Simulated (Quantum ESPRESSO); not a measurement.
# Calculated records

```json
{"subject": "Work function and surface energy of Cu(100) against thickness", "lattice_ang": [[2.5527, 0.0, 0.0], [0.0, 2.5527, 0.0], [0.0, 0.0, 27.635]], "atoms": [["Cu", 0.5, 0.5, 0.2714], ["Cu", 0.0, 0.0, 0.3367], ["Cu", 0.5, 0.5, 0.402], ["Cu", 0.0, 0.0, 0.4673], ["Cu", 0.5, 0.5, 0.5327], ["Cu", 0.0, 0.0, 0.598], ["Cu", 0.5, 0.5, 0.6633], ["Cu", 0.0, 0.0, 0.7286]], "method": "plane-wave DFT, PBE, GBRV ultrasoft pseudopotentials (and 1 further level or step)", "program": "Quantum ESPRESSO 7.5", "settings_of_one_run": "cutoff 40 Ry, smearing, Marzari-Vanderbilt smearing, smearing width 0.02 Ry, SCF threshold 1.00e-7, metal on, maxstep 100, builder fcc100, a 3.61, (3, 4, 5, 6, 7, 8) layers, vacuum 7.5, k 12, k2 12, gbrv-pbe-1.5 potentials, 12×12×1 k-mesh, assume isolated esm, esm bc bc1", "cost": "2 runs, 23 min in all on 4 MPI ranks of Arm Neoverse V1, shared host (the runs of this entry)", "notes": "The slabs are cut from the bulk at the tabulated lattice constant and not relaxed; the surface energy comes from a straight line through the energies of all but the thinnest slab.", "results": {"work_function_of_the_thickest_slab_pbe_gbrv_ultrasoft": "4.57 eV", "unrelaxed_surface_energy_pbe_gbrv_ultrasoft": "1.48 J/m²", "work_function_of_the_thickest_slab_lda_gbrv_ultrasoft": "4.94 eV", "unrelaxed_surface_energy_lda_gbrv_ultrasoft": "2.06 J/m²"}}
```

[Logs are printed without paths, hosts, clocks, repeated set-up lines and the standing remarks that a program may print on its own settings, such as how far it seeks lower states.]

[Hosts, paths, dates, database ids (printed as entryN), source tags and the programs' standing remarks are cut or masked in the printed files.]

[Maps of the electrostatic potential energy from the unnamed code leave out the sawtooth potential of an applied field or a dipole correction, so their vacuum need not be flat; planar profiles and work functions include it.]
